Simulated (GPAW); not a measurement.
## Ti K-edge XANES of rock-salt (TiN)₁₋ₓ(TiC)ₓ at x = 0.5

What does the Ti K edge look like in rock-salt (TiN)₁₋ₓ(TiC)ₓ at x = 0.5?

Program: GPAW 26.7.0. Level of theory: X-ray absorption from dipole matrix elements to empty bands, plane-wave PAW PBE. Results are calculated unless marked as measured.

Most raw output is cut from this account.

**1. The starting structure**

The cell holds 16 atoms: 8 Ti, 4 C and 4 N. Cell: a = 6.058 Å, b = 6.058 Å, c = 6.058 Å, α = 60.0°, β = 60.0°, γ = 60.0°. 16-atom rock-salt cell, 4 of 8 N sites taken by C at random, lattice constants typed for the ends and interpolated (Vegard).

**2. Relaxation**

Bond lengths around the absorber set the edge shape, so the atoms are relaxed before any spectrum.

Input file relax.py:

```python
import numpy as np
from ase import Atoms
from ase.parallel import parprint, paropen
from gpaw import GPAW, PW, FermiDirac, Mixer, MixerDif, setup_paths
from ase.optimize import BFGS

atoms = Atoms('TiCTiCTiNTiNTiCTiNTiNTiC',
    cell=[[0, 4.284, 4.284],
     [4.284, 0, 4.284],
     [4.284, 4.284, 0]],
    scaled_positions=[[0.998823, 0.001925, 0.998475],
     [0.750267, 0.254483, 0.248873],
     [0.001693, 0.998576, 0.502185],
     [0.748895, 0.247961, 0.751568],
     [0.000351, 0.503379, 0.999467],
     [0.751906, 0.75136, 0.252248],
     [0.998946, 0.496468, 0.501183],
     [0.749621, 0.749833, 0.747971],
     [0.498886, 0.001507, 0.002064],
     [0.252756, 0.25088, 0.251582],
     [0.497024, 0.002208, 0.501206],
     [0.252868, 0.247831, 0.748633],
     [0.501055, 0.498224, 0.000679],
     [0.25059, 0.750847, 0.251243],
     [0.498879, 0.50008, 0.499591],
     [0.246364, 0.749801, 0.74798]],
    pbc=True)
atoms.calc = GPAW(legacy_gpaw=True, mode=PW(500, force_complex_dtype=True), xc='PBE', setups={},
    kpts={'size': (5, 5, 5), 'gamma': True}, occupations=FermiDirac(0.08),
    charge=0, mixer=Mixer(0.1, 5, 50), maxiter=150,
    convergence={'density': 0.0001, 'eigenstates': 1e-6}, txt='relax.txt')
steps = []
opt = BFGS(atoms, logfile='-')
opt.attach(lambda: steps.append([atoms.get_potential_energy(), float(np.linalg.norm(atoms.get_forces(), axis=1).max())]))
done = opt.run(fmax=0.05, steps=30)
out = dict(done=bool(done), steps=steps, frac=atoms.get_scaled_positions().tolist())
import json
with paropen('out.json', 'w') as f:
    json.dump(out, f)
```

On the command line:

```bash
$ OMP_NUM_THREADS=1 mpirun -n 4 gpaw python relax.py
```

The job ended after 10 min (4 MPI ranks of Arm Neoverse V1, shared host; peak memory 0.47 GiB).

In 5 steps the energy fell by 43 meV (energies extrapolated to zero smearing) and the largest force to 0.039 eV/Å. Atom 16 (C; the text counts from 1, the script from 0) is among those that moved most, by 0.03 Å.

**3. Ground state of the crystal**

The ground state comes first: it tells whether the system has a gap, which decides how the excited electron is treated.

Input file scf.py:

```python
import numpy as np
from ase import Atoms
from ase.parallel import parprint, paropen
from gpaw import GPAW, PW, FermiDirac, Mixer, MixerDif, setup_paths
from gpaw.test import gen
setup_paths.insert(0, '.')
gen('Ti', name='nch1s', xcname='PBE', corehole=(1, 0, 0), write_xml=True)
from gpaw.mpi import world
world.barrier()

atoms = Atoms('TiCTiCTiNTiNTiCTiNTiNTiC',
    cell=[[0, 4.284, 4.284],
     [4.284, 0, 4.284],
     [4.284, 4.284, 0]],
    scaled_positions=[[0.999363, 0.0011266, 0.9994963],
     [0.7499361, 0.2504033, 0.2501639],
     [0.9998346, 0.9998736, 0.5002443],
     [0.7498833, 0.2502912, 0.7503052],
     [0.0008065, 0.4996719, 0.0009608],
     [0.7499518, 0.750315, 0.2503886],
     [0.9999544, 0.4967756, 0.5003275],
     [0.7499345, 0.7502935, 0.7503446],
     [0.5000175, 0.0036957, 0.0005285],
     [0.2498217, 0.2503172, 0.2502994],
     [0.4992357, 0.0009732, 0.4995733],
     [0.2498769, 0.2503183, 0.7504688],
     [0.4998496, 0.5010262, 0.0001163],
     [0.2498907, 0.7502937, 0.2502722],
     [0.5005587, 0.4995172, 0.5011748],
     [0.2500369, 0.7504733, 0.7502547]],
    pbc=True)
atoms.calc = calc = GPAW(legacy_gpaw=True, mode=PW(500, force_complex_dtype=True), xc='PBE', setups={0: 'nch1s'},
    kpts={'size': (5, 5, 5), 'gamma': True}, occupations=FermiDirac(0.05),
    charge=0, mixer=Mixer(0.1, 5, 50), maxiter=150,
    convergence={'density': 0.0001, 'eigenstates': 1e-6}, txt='scf.txt')
energy = atoms.get_potential_energy() + calc.get_reference_energy()
ef = calc.get_fermi_level()
out = dict(energy=energy, fermi=ef, forces=atoms.get_forces().tolist())
parprint(f'all-electron energy {energy:.4f} eV, Fermi level {ef:.4f} eV')
ev = np.array([[calc.get_eigenvalues(k, s) for k in range(len(calc.get_ibz_k_points()))] for s in range(calc.get_number_of_spins())])
out['homo'], out['lumo'], out['counts'] = ev[ev < ef].max(), ev[ev > ef].min(), sorted(set((ev < ef).sum((0, 2)).tolist()))
out['filled'] = (ev[:, 0] < ef).sum(1).tolist()
import json
with paropen('out.json', 'w') as f:
    json.dump(out, f)
```

On the command line:

```bash
$ OMP_NUM_THREADS=1 mpirun -n 4 gpaw python scf.py
```

The job ended after 3.7 min (4 MPI ranks; peak memory 0.46 GiB; 15 min of CPU time).

The mesh shows no gap, so the system is treated as a metal and the core electron is put at the Fermi level (neutral cell).

**4. Cell without a hole, the energy reference**

The photon energy needs a difference of total energies, so the cell and mesh of the coming hole run are first run without a hole.

Changes to scf.py since step 3:

```diff
@@ -32,3 +32,3 @@
 atoms.calc = calc = GPAW(legacy_gpaw=True, mode=PW(500, force_complex_dtype=True), xc='PBE', setups={0: 'nch1s'},
-    kpts={'size': (5, 5, 5), 'gamma': True}, occupations=FermiDirac(0.05),
+    kpts={'size': (5, 5, 5), 'gamma': True}, occupations=FermiDirac(0.1),
     charge=0, mixer=Mixer(0.1, 5, 50), maxiter=150,
```

Elapsed: 4.2 min, on 4 MPI ranks; peak memory 0.47 GiB.

Reference energy: -195971.680 eV with the cores included.

**5. Spectrum with XCH, Ti atom 1**

The holes are 6.1 Å apart. In GPAW the data set carries the hole's charge, so charge=0 means a charged cell and charge=-1 a neutral one. The excited electron is kept in the cell, where it fills the lowest empty states and screens the hole. After the field has converged, empty bands are computed with the density fixed and the dipole matrix elements are summed.

The absorber has 1 C at 2.14 Å, 1 N at 2.14 Å, 2 C at 2.14 Å and 2 N at 2.14 Å (octahedral).

Input file xas.py:

```python
import numpy as np
from ase import Atoms
from ase.parallel import parprint, paropen
from gpaw import GPAW, PW, FermiDirac, Mixer, MixerDif, setup_paths
from gpaw.test import gen
setup_paths.insert(0, '.')
gen('Ti', name='fch1s', xcname='PBE', corehole=(1, 0, 1), write_xml=True)
from gpaw.mpi import world
world.barrier()

atoms = Atoms('TiCTiCTiNTiNTiCTiNTiNTiC',
    cell=[[0, 4.284, 4.284],
     [4.284, 0, 4.284],
     [4.284, 4.284, 0]],
    scaled_positions=[[0.999363, 0.0011266, 0.9994963],
     [0.7499361, 0.2504033, 0.2501639],
     [0.9998346, 0.9998736, 0.5002443],
     [0.7498833, 0.2502912, 0.7503052],
     [0.0008065, 0.4996719, 0.0009608],
     [0.7499518, 0.750315, 0.2503886],
     [0.9999544, 0.4967756, 0.5003275],
     [0.7499345, 0.7502935, 0.7503446],
     [0.5000175, 0.0036957, 0.0005285],
     [0.2498217, 0.2503172, 0.2502994],
     [0.4992357, 0.0009732, 0.4995733],
     [0.2498769, 0.2503183, 0.7504688],
     [0.4998496, 0.5010262, 0.0001163],
     [0.2498907, 0.7502937, 0.2502722],
     [0.5005587, 0.4995172, 0.5011748],
     [0.2500369, 0.7504733, 0.7502547]],
    pbc=True)
atoms.calc = calc = GPAW(legacy_gpaw=True, mode=PW(500, force_complex_dtype=True), xc='PBE', setups={0: 'fch1s'},
    kpts={'size': (5, 5, 5), 'gamma': True}, occupations=FermiDirac(0.1),
    charge=-1, mixer=Mixer(0.1, 5, 50), maxiter=150,
    convergence={'density': 0.0001, 'eigenstates': 1e-6}, txt='scf.txt')
energy = atoms.get_potential_energy() + calc.get_reference_energy()
ef = calc.get_fermi_level()
out = dict(energy=energy, fermi=ef, forces=atoms.get_forces().tolist())
parprint(f'all-electron energy {energy:.4f} eV, Fermi level {ef:.4f} eV')
ev = np.array([[calc.get_eigenvalues(k, s) for k in range(len(calc.get_ibz_k_points()))] for s in range(calc.get_number_of_spins())])
out['homo'], out['lumo'], out['counts'] = ev[ev < ef].max(), ev[ev > ef].min(), sorted(set((ev < ef).sum((0, 2)).tolist()))
out['filled'] = (ev[:, 0] < ef).sum(1).tolist()

from ase.units import Ha
from gpaw.xas import dipole_matrix_elements
nb = int(calc.get_number_of_electrons() / 2) + 122
top, nb = nb, nb + 8 + nb // 12
nscf = calc.fixed_density(kpts={'size': (6, 6, 6), 'gamma': True}, nbands=nb,
    convergence={'bands': top, 'eigenstates': 5e-3}, maxiter=60, txt='nscf.txt')
cell = atoms.cell.array
ops = [cell.T @ U.T @ np.linalg.inv(cell.T) for U in nscf.wfs.kd.symmetry.op_scc]
E = np.arange(-6, 30, 0.1)
fwhm = np.interp(E, [4, 25], [0.94, 3.5])
Y, X, zero, highest = 0, 0, 1e9, 1e9
for spin in range(nscf.get_number_of_spins()):
    wfs = nscf.wfs
    mine = wfs.bd.get_slice()  # this rank's bands
    A = dipole_matrix_elements(wfs.setups[0])
    eps = np.zeros((wfs.kd.nibzkpts, nb))
    d = np.zeros((3, A.shape[1], wfs.kd.nibzkpts, nb), complex)
    for kpt in wfs.kpt_u:
        if kpt.s == spin and 0 in kpt.P_ani:
            eps[kpt.k, mine] = kpt.eps_n * Ha
            d[:, :, kpt.k, mine] = (kpt.weight * wfs.nspins / 2) ** 0.5 * np.inner(A, kpt.P_ani[0])
    world.sum(eps)
    world.sum(d)
    T = np.einsum('amkn,bmkn->abkn', d, d.conj()).real
    T = sum(np.einsum('ai,ijkn,bj->abkn', R, T, R) for R in ops) / len(ops)
    empty = eps > ef
    zero, highest = min(zero, eps[empty].min()), min(highest, eps[:, top - 1].min())
    lines = [(eps, T, empty)] if spin == 0 else lines + [(eps, T, empty)]
for eps, T, empty in lines:
    f = np.einsum('aakn->akn', T).reshape(3, -1)
    x = eps.ravel() - zero
    w = np.interp(x, E, fwhm) / 2.35482
    g = np.exp(-0.5 * ((E[:, None] - x) / w) ** 2) / (w * (2 * np.pi) ** 0.5)
    Y = Y + (f * empty.ravel()) @ g.T
    X = X + (f * ~empty.ravel()) @ g.T
out.update(E=E.round(2).tolist(), xas=Y.tolist(), xes=X.tolist(), zero=zero, valid=highest - zero, nk=len(eps), nb=nb)
for i in range(0, len(E), 10):
    parprint(f'{E[i]:7.2f}', *(f'{v:10.3e}' for v in Y[:, i]))
import json
with paropen('out.json', 'w') as f:
    json.dump(out, f)
```

On the command line:

```bash
$ OMP_NUM_THREADS=1 mpirun -n 4 gpaw python xas.py
```

Wall time 12 min (4 MPI ranks); peak memory 1.1 GiB; 49 min of CPU time.

The Ti K spectrum, Ti atom 1, excited-electron core hole (neutral cell) (energy from the lowest empty level; intensity scaled to a mean of 1 over the first 20 eV):

| E (eV) | isotropic | ε ∥ x | ε ∥ y | ε ∥ z |
| --- | --- | --- | --- | --- |
| -2.0 | 0.00 | 0.00 | 0.00 | 0.00 |
| -1.5 | 0.00 | 0.00 | 0.00 | 0.00 |
| -1.0 | 0.00 | 0.00 | 0.00 | 0.00 |
| -0.5 | 0.01 | 0.01 | 0.01 | 0.00 |
| 0.0 | 0.04 | 0.07 | 0.03 | 0.02 |
| 0.5 | 0.07 | 0.12 | 0.05 | 0.03 |
| 1.0 | 0.08 | 0.13 | 0.06 | 0.05 |
| 1.5 | 0.10 | 0.15 | 0.09 | 0.08 |
| 2.0 | 0.15 | 0.19 | 0.14 | 0.12 |
| 2.5 | 0.24 | 0.33 | 0.23 | 0.16 |
| 3.0 | 0.29 | 0.49 | 0.25 | 0.14 |
| 3.5 | 0.26 | 0.41 | 0.24 | 0.14 |
| 4.0 | 0.35 | 0.38 | 0.37 | 0.31 |
| 4.5 | 0.52 | 0.48 | 0.55 | 0.53 |
| 5.0 | 0.51 | 0.49 | 0.55 | 0.49 |
| 5.5 | 0.39 | 0.43 | 0.44 | 0.31 |
| 6.0 | 0.27 | 0.29 | 0.32 | 0.19 |
| 6.5 | 0.16 | 0.13 | 0.20 | 0.16 |
| 7.0 | 0.14 | 0.05 | 0.15 | 0.21 |
| 7.5 | 0.20 | 0.08 | 0.21 | 0.31 |
| 8.0 | 0.34 | 0.19 | 0.35 | 0.49 |
| 8.5 | 0.53 | 0.35 | 0.54 | 0.71 |
| 9.0 | 0.72 | 0.52 | 0.72 | 0.92 |
| 9.5 | 0.84 | 0.67 | 0.82 | 1.04 |
| 10.0 | 0.89 | 0.79 | 0.86 | 1.01 |
| 10.5 | 0.89 | 0.87 | 0.87 | 0.93 |
| 11.0 | 0.91 | 0.89 | 0.91 | 0.91 |
| 11.5 | 0.97 | 0.90 | 0.99 | 1.03 |
| 12.0 | 1.12 | 0.95 | 1.13 | 1.30 |
| 12.5 | 1.35 | 1.11 | 1.33 | 1.61 |
| 13.0 | 1.56 | 1.35 | 1.53 | 1.81 |
| 13.5 | 1.68 | 1.57 | 1.66 | 1.82 |
| 14.0 | 1.70 | 1.69 | 1.69 | 1.73 |
| 14.5 | 1.70 | 1.72 | 1.71 | 1.68 |
| 15.0 | 1.75 | 1.73 | 1.76 | 1.76 |
| 15.5 | 1.87 | 1.78 | 1.87 | 1.97 |
| 16.0 | 2.06 | 1.88 | 2.05 | 2.25 |
| 16.5 | 2.27 | 2.03 | 2.25 | 2.53 |
| 17.0 | 2.41 | 2.16 | 2.39 | 2.68 |
| 17.5 | 2.42 | 2.22 | 2.41 | 2.63 |
| 18.0 | 2.26 | 2.16 | 2.26 | 2.37 |
| 18.5 | 2.00 | 1.99 | 2.01 | 2.00 |
| 19.0 | 1.72 | 1.79 | 1.74 | 1.65 |
| 19.5 | 1.49 | 1.60 | 1.51 | 1.37 |
| 20.0 | 1.33 | 1.45 | 1.34 | 1.21 |
| 20.5 | 1.22 | 1.33 | 1.22 | 1.12 |
| 21.0 | 1.14 | 1.22 | 1.14 | 1.07 |
| 21.5 | 1.07 | 1.12 | 1.06 | 1.03 |
| 22.0 | 1.00 | 1.01 | 0.99 | 0.99 |
| 22.5 | 0.93 | 0.93 | 0.92 | 0.94 |
| 23.0 | 0.87 | 0.86 | 0.87 | 0.90 |
| 23.5 | 0.83 | 0.81 | 0.83 | 0.86 |
| 24.0 | 0.80 | 0.78 | 0.80 | 0.83 |
| 24.5 | 0.79 | 0.76 | 0.79 | 0.82 |
| 25.0 | 0.80 | 0.77 | 0.80 | 0.83 |
| 25.5 | 0.83 | 0.80 | 0.84 | 0.86 |
| 26.0 | 0.89 | 0.86 | 0.90 | 0.91 |
| 26.5 | 0.98 | 0.95 | 0.99 | 0.99 |
| 27.0 | 1.08 | 1.07 | 1.09 | 1.08 |
| 27.5 | 1.20 | 1.21 | 1.21 | 1.18 |
| 28.0 | 1.30 | 1.33 | 1.30 | 1.26 |
| 28.5 | 1.37 | 1.42 | 1.37 | 1.31 |
| 29.0 | 1.40 | 1.47 | 1.40 | 1.33 |
| 29.5 | 1.40 | 1.48 | 1.40 | 1.33 |

Main maxima below 29 eV (height): 4.7 eV (0.54) and 17.3 eV (2.44). A K edge sees empty p states. The first eV above the zero hold little dipole weight, as the lowest empty bands are of d character; the main edge, of 4p character, rises through 0.6 near 9 eV above the zero.

The total-energy difference is 4983.85 eV. One term is added: -22.82 eV, since the hole is spin-paired here and a spin-polarised one costs that much less in the free atom (computed apart). The photon energy is then 4961.03 eV. The tabulated edge of the element is 4966 eV. The functional leaves an error of a few eV in such absolute values.

**6. Reference energy of the cell**

The absorbing element, whose data set is made anew, changes for the next run, so it gets a reference energy of its own.

Changes to scf.py since step 4:

```diff
@@ -6,3 +6,3 @@
 setup_paths.insert(0, '.')
-gen('Ti', name='nch1s', xcname='PBE', corehole=(1, 0, 0), write_xml=True)
+gen('N', name='nch1s', xcname='PBE', corehole=(1, 0, 0), write_xml=True)
 from gpaw.mpi import world
@@ -31,3 +31,3 @@
     pbc=True)
-atoms.calc = calc = GPAW(legacy_gpaw=True, mode=PW(500, force_complex_dtype=True), xc='PBE', setups={0: 'nch1s'},
+atoms.calc = calc = GPAW(legacy_gpaw=True, mode=PW(500, force_complex_dtype=True), xc='PBE', setups={13: 'nch1s'},
     kpts={'size': (5, 5, 5), 'gamma': True}, occupations=FermiDirac(0.1),
```

On the command line:

```bash
$ OMP_NUM_THREADS=1 mpirun -n 4 gpaw python scf.py
```

The job ended after 4.1 min (4 MPI ranks; peak memory 0.45 GiB).

Reference energy: -195971.680 eV with the cores included.

**7. Spectrum with XCH, N atom 14**

The holes are 6.1 Å apart. The excited electron is kept in the cell, where it fills the lowest empty states and screens the hole. After the field has converged, empty bands are computed with the density fixed and the dipole matrix elements are summed.

The absorber has 2 Ti at 2.14 Å, 2 Ti at 2.15 Å and 2 Ti at 2.16 Å (octahedral).

Changes to xas.py since step 5:

```diff
@@ -6,3 +6,3 @@
 setup_paths.insert(0, '.')
-gen('Ti', name='fch1s', xcname='PBE', corehole=(1, 0, 1), write_xml=True)
+gen('N', name='fch1s', xcname='PBE', corehole=(1, 0, 1), write_xml=True)
 from gpaw.mpi import world
@@ -31,3 +31,3 @@
     pbc=True)
-atoms.calc = calc = GPAW(legacy_gpaw=True, mode=PW(500, force_complex_dtype=True), xc='PBE', setups={0: 'fch1s'},
+atoms.calc = calc = GPAW(legacy_gpaw=True, mode=PW(500, force_complex_dtype=True), xc='PBE', setups={13: 'fch1s'},
     kpts={'size': (5, 5, 5), 'gamma': True}, occupations=FermiDirac(0.1),
@@ -52,3 +52,3 @@
 E = np.arange(-6, 30, 0.1)
-fwhm = np.interp(E, [4, 25], [0.94, 3.5])
+fwhm = np.interp(E, [4, 25], [0.9, 3.5])
 Y, X, zero, highest = 0, 0, 1e9, 1e9
@@ -57,3 +57,3 @@
     mine = wfs.bd.get_slice()  # this rank's bands
-    A = dipole_matrix_elements(wfs.setups[0])
+    A = dipole_matrix_elements(wfs.setups[13])
     eps = np.zeros((wfs.kd.nibzkpts, nb))
@@ -61,5 +61,5 @@
     for kpt in wfs.kpt_u:
-        if kpt.s == spin and 0 in kpt.P_ani:
+        if kpt.s == spin and 13 in kpt.P_ani:
             eps[kpt.k, mine] = kpt.eps_n * Ha
-            d[:, :, kpt.k, mine] = (kpt.weight * wfs.nspins / 2) ** 0.5 * np.inner(A, kpt.P_ani[0])
+            d[:, :, kpt.k, mine] = (kpt.weight * wfs.nspins / 2) ** 0.5 * np.inner(A, kpt.P_ani[13])
     world.sum(eps)
```

On the command line:

```bash
$ OMP_NUM_THREADS=1 mpirun -n 4 gpaw python xas.py
```

Elapsed: 13 min, on 4 MPI ranks; peak memory 1.1 GiB.

The N K spectrum, N atom 14, excited-electron core hole (neutral cell) (energy from the lowest empty level; intensity scaled to a mean of 1 over the first 20 eV):

| E (eV) | isotropic | ε ∥ x | ε ∥ y | ε ∥ z |
| --- | --- | --- | --- | --- |
| -2.0 | 0.00 | 0.00 | 0.00 | 0.00 |
| -1.0 | 0.01 | 0.00 | 0.01 | 0.01 |
| 0.0 | 0.55 | 0.51 | 0.55 | 0.59 |
| 1.0 | 1.55 | 1.71 | 1.55 | 1.40 |
| 2.0 | 2.71 | 2.38 | 2.73 | 3.02 |
| 3.0 | 1.12 | 1.20 | 1.13 | 1.04 |
| 4.0 | 0.37 | 0.39 | 0.39 | 0.33 |
| 5.0 | 1.14 | 1.05 | 1.10 | 1.28 |
| 6.0 | 1.25 | 1.45 | 1.25 | 1.07 |
| 7.0 | 0.36 | 0.47 | 0.38 | 0.22 |
| 8.0 | 0.41 | 0.29 | 0.36 | 0.59 |
| 9.0 | 0.92 | 0.64 | 0.89 | 1.23 |
| 10.0 | 1.24 | 1.09 | 1.33 | 1.29 |
| 11.0 | 1.51 | 1.48 | 1.49 | 1.55 |
| 12.0 | 1.75 | 1.74 | 1.75 | 1.77 |
| 13.0 | 1.54 | 1.70 | 1.56 | 1.36 |
| 14.0 | 0.96 | 1.10 | 0.96 | 0.83 |
| 15.0 | 0.60 | 0.69 | 0.59 | 0.53 |
| 16.0 | 0.43 | 0.50 | 0.42 | 0.37 |
| 17.0 | 0.45 | 0.49 | 0.44 | 0.41 |
| 18.0 | 0.50 | 0.53 | 0.50 | 0.47 |
| 19.0 | 0.50 | 0.50 | 0.51 | 0.50 |
| 20.0 | 0.46 | 0.42 | 0.47 | 0.50 |
| 21.0 | 0.40 | 0.35 | 0.39 | 0.44 |
| 22.0 | 0.33 | 0.31 | 0.33 | 0.34 |
| 23.0 | 0.30 | 0.29 | 0.30 | 0.30 |
| 24.0 | 0.32 | 0.31 | 0.32 | 0.33 |
| 25.0 | 0.40 | 0.38 | 0.39 | 0.42 |
| 26.0 | 0.56 | 0.53 | 0.56 | 0.58 |
| 27.0 | 0.81 | 0.79 | 0.81 | 0.83 |
| 28.0 | 1.08 | 1.06 | 1.08 | 1.10 |
| 29.0 | 1.28 | 1.23 | 1.28 | 1.33 |

Main maxima below 24 eV (height): 2.1 eV (2.74), 5.6 eV (1.47), 12.2 eV (1.77) and 18.5 eV (0.51). A K edge sees empty p states; the first features are N p mixed into the empty d states of the Ti neighbours, and the broad ones above probably into the cations' higher empty bands.

The total-energy difference is 405.06 eV. One term is added: -7.82 eV, since the hole is spin-paired here and a spin-polarised one costs that much less in the free atom (computed apart). The photon energy is then 397.24 eV. The functional leaves an error of a few eV in such absolute values.

**8. Summary of results**

* absorber and edge: Ti K, atom 1 of the ground-state input (counted from 1)
* surroundings: 1 C at 2.14 Å, 1 N at 2.14 Å, 2 C at 2.14 Å and 2 N at 2.14 Å (octahedral)
* highest intensity below 24 eV: 17.3 eV above the zero, height 2.44
* photon energy of the zero, with the added terms: 4961.0 eV (raw 4983.8 eV; uncertain by a few eV)

In words: The Ti K edge of atom 1, with 1 C at 2.14 Å, 1 N at 2.14 Å, 2 C at 2.14 Å and 2 N at 2.14 Å (octahedral), has its highest intensity of the first 24 eV at 17.3 eV above the zero, near 4978 eV in photon energy (uncertain by a few eV), 2.4 times the mean level of the first 20 eV (Gaussian full width 0.94 eV up to 4 eV, rising linearly to 3.5 eV at 25 eV). At the Ti K edge of atom 1 polarisation matters most near 16.8 eV, where the curves differ by 0.5 on this scale. The strongest dipole feature below the main edge lies at 4.7 eV (height 0.54); the site lacks an inversion centre, which allows local p–d mixing besides the mixing with the neighbours' empty states; the run doesn't separate the two. Quadrupole 1s→3d transitions, which feed the pre-edge, are not in the dipole spectrum. The holes are only 6.1 Å apart, so the shape is probably not converged with cell size; no larger cell was run here.

[Logs are printed without paths, hosts, clocks, repeated set-up lines and the standing remarks that a program may print on its own settings, such as how far it seeks lower states.]

[Hosts, paths, dates, database ids (printed as entryN), source tags and the programs' standing remarks are cut or masked in the printed files.]

[Lists of maxima count a maximum above −3 eV only where it reaches 4 % of the highest in the window and stands out from its surroundings by 2 % of it (1.5 % where it reaches 55 %); shoulders and weaker maxima are passed over, and of the rest the first, up to two pre-edge ones and the few strongest are named.]
